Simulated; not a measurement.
# What other settings do to the phonons of (CaO)2(NaF)2 [001] superlattice, started as rocksalt type

Wanted: the effect of changed and faulty phonon settings on (CaO)2(NaF)2 [001] superlattice, started as rocksalt type.

Calculated with an electronic-structure code; DFT PBEsol, scalar-relativistic, plane waves, PAW.

This is a report of a sequence of runs, with most program output left out.

The structure was built from a prototype and need not be the compound's stable phase.

## (1) The starting structure

It takes space group P4/nmm (No. 129, tetragonal). Conventional cell: a = 3.334 Å, b = 3.334 Å, c = 9.436 Å, α = 90.00°, β = 90.00°, γ = 90.00°. Nearest to Ca lie 5 O at 2.35 to 2.36 Å and 1 F at 2.39 Å. Nearest to F lie 5 Na at 2.31 to 2.36 Å and 1 Ca at 2.39 Å. Nearest to Na lie 5 F at 2.31 to 2.36 Å and 1 O at 2.38 Å. Nearest to O lie 5 Ca at 2.35 to 2.36 Å and 1 Na at 2.38 Å. Farther neighbours and most contacts between anions are not listed.

## (2) Zone-centre response

The cell comes from relaxations at this level that are not shown. The zone centre is the only wavevector solved here; it holds the modes that light can see, as far as symmetry allows. The response to a homogeneous field gives the Born charges and the dielectric tensor, and its change with displacement the Raman tensors.

The input, input.yaml:

```yaml
crystal:
  lattice:
    - [2.3573129767, 2.3573129767, 0.0]
    - [-2.3573129767, 2.3573129767, 0.0]
    - [0.0, 0.0, 9.4357373777]
  atoms:
    - { symbol: Ca, position: [0.0, 0.0, -0.0003448902] }
    - { symbol: Ca, position: [0.5, 0.5, 0.2503448902] }
    - { symbol: F, position: [0.5, 0.5, 0.5039318005] }
    - { symbol: F, position: [0.0, 0.0, 0.7460681995] }
    - { symbol: Na, position: [0.0, 0.0, 0.5014037179] }
    - { symbol: Na, position: [0.5, 0.5, 0.7485962821] }
    - { symbol: O, position: [0.5, 0.5, 0.0009710894] }
    - { symbol: O, position: [0.0, 0.0, 0.2490289106] }
kpoints:
  mp_grid: { grid: [8, 8, 2] }
hamiltonian:
  xc: pbesol
scf:
  occupations: { method: fixed }
output:
  eigenvalues: true
phonons:
  method: dfpt
  dielectric: true
  rigid_motions: translations
  raman: true
```

Started as:

```console
$ dft run input.yaml --threads 8 --pin off --max-ram 14336MiB --backend cpu --events-out ev --progress --plain --runs-dir out
```

It took 52 s on 8 threads of Intel Xeon 6975P-C (Granite Rapids), shared host; peak memory 2.9 GiB.

A gap read on the k-mesh alone can miss the band edges.

This step gave:

```yaml
gap_on_the_k_mesh: 3.473 eV
volume_per_atom: 13.11 Å³
sum_rule_residual_before_enforcement: 3.62e-4 eV/Å²
miss_of_the_charge_sum_rule: 0.01036 e
estimated_error_of_the_dielectric_tensor: 0.008496
estimated_error_of_the_born_charges: 0.01243 e
point_group: 4/mmm
highest_optical_mode_at_the_zone_centre_no_lo_to_term: 441.0 cm⁻¹
lowest_optical_zone_centre_mode: 117.3 cm⁻¹
mean_high_frequency_dielectric_constant: 2.818
largest_born_charge_third_of_the_trace: 2.179 e
mean_static_dielectric_constant: 9.643
top_of_the_zone_centre_spectrum_with_the_field: 524.6 cm⁻¹
```

Without the LO-TO term. Patterns of degenerate modes are one choice out of their space. The modes at Γ (shares of kinetic energy by element, %):

```csv
mode,frequency (cm⁻¹),symmetry,Ca %,F %,Na %,O %
1,0.0,acoustic,41,19,23,16
2,0.0,acoustic,41,19,23,16
3,0.0,acoustic,41,19,23,16
4,117.3,Eu,33,24,33,10
5,117.3,Eu,33,24,33,10
6,120.8,Eg,12,33,50,4
7,120.8,Eg,12,33,50,4
8,178.0,Eg,68,6,11,15
9,178.0,Eg,68,6,11,15
10,207.1,A2u,34,24,33,9
11,214.5,Eu,0,56,44,0
12,214.5,Eu,0,56,44,0
13,218.7,A1g,24,22,47,7
14,222.7,Eg,0,61,39,0
15,222.7,Eg,0,61,39,0
16,252.1,A2u,4,47,38,10
17,275.0,A1g,49,3,46,3
18,298.6,Eu,26,0,0,74
19,298.6,Eu,26,0,0,74
20,307.7,Eg,19,0,0,80
21,307.7,Eg,19,0,0,80
22,319.6,A1g,7,67,4,22
23,420.2,A1g,20,8,4,68
24,441.0,A2u,21,10,5,64
```

Displacements in mode 4 (117.3 cm⁻¹), the largest set to 1:
```
Ca1  0.76  0.00  0.00
Ca2  0.76  0.00  0.00
F3  -0.94  0.00  0.00
F4  -0.94  0.00  0.00
Na5 -1.00  0.01  0.00
Na6 -1.00  0.01  0.00
O7   0.65  0.00  0.00
O8   0.65  0.00  0.00
```

Displacements in mode 16 (252.1 cm⁻¹), the largest set to 1:
```
Ca1  0.00  0.00 -0.21
Ca2  0.00  0.00 -0.21
F3   0.00  0.00  1.00
F4   0.00  0.00  1.00
Na5  0.00  0.00 -0.82
Na6  0.00  0.00 -0.82
O7   0.00  0.00  0.51
O8   0.00  0.00  0.51
```

Before it was imposed, the acoustic sum rule was missed by 3.6e-4 eV/Å² and the charge sum rule by 0.010 e. Small misses are needed for a sound result but don't prove that mesh and cutoff are converged. The lowest optical mode is real, 117 cm⁻¹.

## (3) Test: SCF threshold 0.001 eV

The change under test: SCF threshold 0.001 eV. Left out, the threshold of a response run is 1e-10 eV or tighter, since second derivatives need a tighter ground state than energies do; the typed value is looser. Against the base run the input also has a 2×2×1 q mesh, no Raman tensors and a cap on SCF iterations.

Changes to input.yaml since step 2:

```diff
@@ -20,2 +20,4 @@
   occupations: { method: fixed }
+  max_iter: 100
+  convergence: { dr2_threshold: 0.001 }
 output:
@@ -26,2 +28,9 @@
   rigid_motions: translations
-  raman: true
+  qmesh: [2, 2, 1]
+  temperatures: { t_max: 1000, t_step: 50 }
+  qpath:
+    path:
+      - [[0.0, 0.0, 0.0], [0.0, 0.5, 0.0], [0.5, 0.5, 0.0], [0.0, 0.0, 0.0], [0.0, 0.0, 0.5], [0.0, 0.5, 0.5], [0.5, 0.5, 0.5], [0.0, 0.0, 0.5]]
+      - [[0.0, 0.5, 0.0], [0.0, 0.5, 0.5]]
+      - [[0.5, 0.5, 0.0], [0.5, 0.5, 0.5]]
+    npoints: 10
```

Wall time 43 s (8 threads); peak memory 1.2 GiB; 4.8 min of CPU time.

Numbers from this step:

- gap on the k-mesh: 3.474 eV
- sum-rule residual before enforcement: 0.02346 eV/Å²
- miss of the charge sum rule: 0.01127 e
- estimated error of the dielectric tensor: 0.008631
- estimated error of the Born charges: 0.02384 e
- mean static dielectric constant: 9.642
- top of the zone-centre spectrum with the field: 524.5 cm⁻¹
- lowest mode on the q mesh (acoustic modes at Γ apart): 117.3 cm⁻¹
- highest frequency at a solved wavevector (no LO-TO term at Γ): 474.4 cm⁻¹

Frequencies (cm⁻¹) solved at each irreducible wavevector; negative means imaginary. Frequencies by wavevector, by row:

```csv
q in reciprocal lattice units,star,mode 1,mode 2,mode 3,mode 4,mode 22,mode 23,mode 24
0 0 0,1,0,0,0,117.3,319.6,420.2,441
0 -0.5 0,2,159.2,159.2,172.3,172.3,368.9,474.4,474.4
-0.5 -0.5 0,1,160.6,160.6,171.1,171.1,336.9,375.8,375.8
```

Without the LO-TO term. Patterns of degenerate modes are one choice out of their space. The modes at Γ (shares of kinetic energy by element, %):

```csv
mode,frequency (cm⁻¹),symmetry,Ca %,F %,Na %,O %
1,0.0,acoustic,41,19,23,16
2,0.0,acoustic,41,19,23,16
3,0.0,acoustic,41,19,23,16
4,117.3,Eu,33,24,33,10
5,117.3,Eu,33,24,33,10
6,120.8,Eg,12,33,50,4
7,120.8,Eg,12,33,50,4
8,178.0,Eg,68,6,11,15
9,178.0,Eg,68,6,11,15
10,207.1,A2u,34,24,33,9
11,214.5,Eu,0,56,44,0
12,214.5,Eu,0,56,44,0
13,218.7,A1g,24,22,47,7
14,222.8,Eg,0,61,39,0
15,222.8,Eg,0,61,39,0
16,252.1,A2u,4,47,38,10
17,275.0,A1g,49,3,46,3
18,298.6,Eu,26,0,0,74
19,298.6,Eu,26,0,0,74
20,307.6,Eg,19,0,0,80
21,307.6,Eg,19,0,0,80
22,319.6,A1g,7,67,4,22
23,420.2,A1g,20,8,4,68
24,441.0,A2u,21,10,5,64
```

With SCF threshold 0.001 eV the modes at Γ move by less than 0.1 cm⁻¹. The program converged the ground state far past the typed threshold, as a response run does, so the frequencies hardly move; the sum-rule residuals can still show it.

## (4) Test: listed wavevectors

The change under test: listed wavevectors. Wavevectors can be solved one by one, with no interpolation. Against the base run the input also has no field response and no Raman tensors.

input.yaml, the sections that differ from step 3:

```yaml
scf:
  occupations: { method: fixed }
phonons:
  method: dfpt
  qpoints: [[0.5, 0, 0], [0.5, 0.5, 0], [0.25, 0, 0]]
# crystal, kpoints, hamiltonian, output: as in step 3
```

Wall time 54 s (8 threads); peak memory 1.7 GiB.

Numbers from this step:

```yaml
gap_on_the_k_mesh: 3.473 eV
sum_rule_residual_before_enforcement: 3.65e-4 eV/Å²
```

Frequencies (cm⁻¹) solved at each listed wavevector; negative means imaginary. Points related by symmetry give equal rows. Frequencies by wavevector, by row:

```csv
q in reciprocal lattice units,mode 1,mode 2,mode 3,mode 4,mode 22,mode 23,mode 24
0.5 0 0,159.2,159.2,172.3,172.3,368.9,474.4,474.4
0.5 0.5 0,160.7,160.7,171.1,171.1,336.9,375.8,375.8
0.25 0 0,96.5,99.3,138.4,140.9,387.8,459.4,520.5
```

Without the LO-TO term. Patterns of degenerate modes are one choice out of their space. The modes at Γ (shares of kinetic energy by element, %):

(Unchanged from step 2.)

Solved one by one, the lowest modes are 159.2 cm⁻¹ at q = (0.5, 0, 0), 160.7 cm⁻¹ at q = (0.5, 0.5, 0) and 96.5 cm⁻¹ at q = (0.25, 0, 0).

## (5) Outcome

```json
{
 "highest optical mode at the zone centre (no LO-TO term), base": "441 cm⁻¹",
 "lowest optical zone-centre mode, base": "117 cm⁻¹",
 "highest optical mode at the zone centre (no LO-TO term), SCF threshold 0.001 eV": "441 cm⁻¹",
 "lowest optical zone-centre mode, SCF threshold 0.001 eV": "117 cm⁻¹",
 "highest optical mode at the zone centre (no LO-TO term), listed wavevectors": "441 cm⁻¹",
 "lowest optical zone-centre mode, listed wavevectors": "117 cm⁻¹"
}
```

In words: With SCF threshold 0.001 eV the modes at Γ move by less than 0.1 cm⁻¹. The program converged the ground state far past the typed threshold, as a response run does, so the frequencies hardly move; the sum-rule residuals can still show it. Solved one by one, the lowest modes are 159.2 cm⁻¹ at q = (0.5, 0, 0), 160.7 cm⁻¹ at q = (0.5, 0.5, 0) and 96.5 cm⁻¹ at q = (0.25, 0, 0). The starting cell was built on a prototype and not taken from a measurement, so the phase need not exist. These are harmonic frequencies at zero temperature: anharmonic shifts, linewidths and thermal expansion are left out.

[Logs are printed without paths, hosts, clocks, repeated set-up lines and the standing remarks that a program may print on its own settings, such as how far it seeks lower states.]

[Hosts, paths, dates, database ids (printed as entryN), source tags and the programs' standing remarks are cut or masked in the printed files.]
